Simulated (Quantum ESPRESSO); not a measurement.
Computed results, one entry a study.

```json
{"subject": "two Cr on Al sites of AlN, 4.37 Å apart: which magnetic order is lowest", "lattice_ang": [[6.224, 0.0, 0.0], [-3.112, 5.3901, 0.0], [0.0, 0.0, 4.982]], "atoms": [["Cr", 0.1667, 0.3333, 0.0], ["Al", 0.3333, 0.1667, 0.5], ["N", 0.1667, 0.3333, 0.382], ["N", 0.3333, 0.1667, 0.882], ["Al", 0.1667, 0.8333, 0.0], ["Al", 0.3333, 0.6667, 0.5], ["N", 0.1667, 0.8333, 0.382], ["N", 0.3333, 0.6667, 0.882], ["Al", 0.6667, 0.3333, 0.0], ["Al", 0.8333, 0.1667, 0.5], ["N", 0.6667, 0.3333, 0.382], ["N", 0.8333, 0.1667, 0.882], ["Al", 0.6667, 0.8333, 0.0], ["Cr", 0.8333, 0.6667, 0.5], ["N", 0.6667, 0.8333, 0.382], ["N", 0.8333, 0.6667, 0.882]], "method": "PBE; plane waves with GBRV 1.5 PBE potentials, no spin-orbit coupling (and 1 further level or step)", "program": "Quantum ESPRESSO 7.5", "settings_of_one_run": "GBRV 1.5 PBE, cutoff 544.23 eV, 5×5×5 k-mesh, 64 bands, fermi-dirac occupations, smearing width 0.05 eV, collinear spin, SCF threshold 3.20e-8, mesh matched on, starting moments on Cr, summing to 8 μB", "cost": "2 runs, 2.6 min in all on 4 MPI ranks of Intel Xeon at 2.70GHz, shared host (the runs of this entry)", "notes": "The run is spin-polarised, with a total moment of 6.00 μB a cell (absolute 6.43). The cell was built by rule and the atoms were not relaxed, which can move these energies.", "results": {"lowest_state_found": "ferromagnetic (from ferro ++)", "largest_site_moment": "2.11 μB", "next_state_with_moments": "antiferromagnetic, 19.4 meV a seeded atom higher"}}
```

[Logs and program files are shortened in this print: banners, set-up blocks, solver, clock and traceback lines can be left out without a mark of their own.]

[Logs are printed without paths, hosts, clocks, repeated set-up lines and the standing remarks that a program may print on its own settings, such as how far it seeks lower states.]

[Hosts, paths, dates, database ids (printed as entryN), source tags and the programs' standing remarks are cut or masked in the printed files.]

[Where a cell is said to come from a database of computed structures, the database is the Materials Project.]
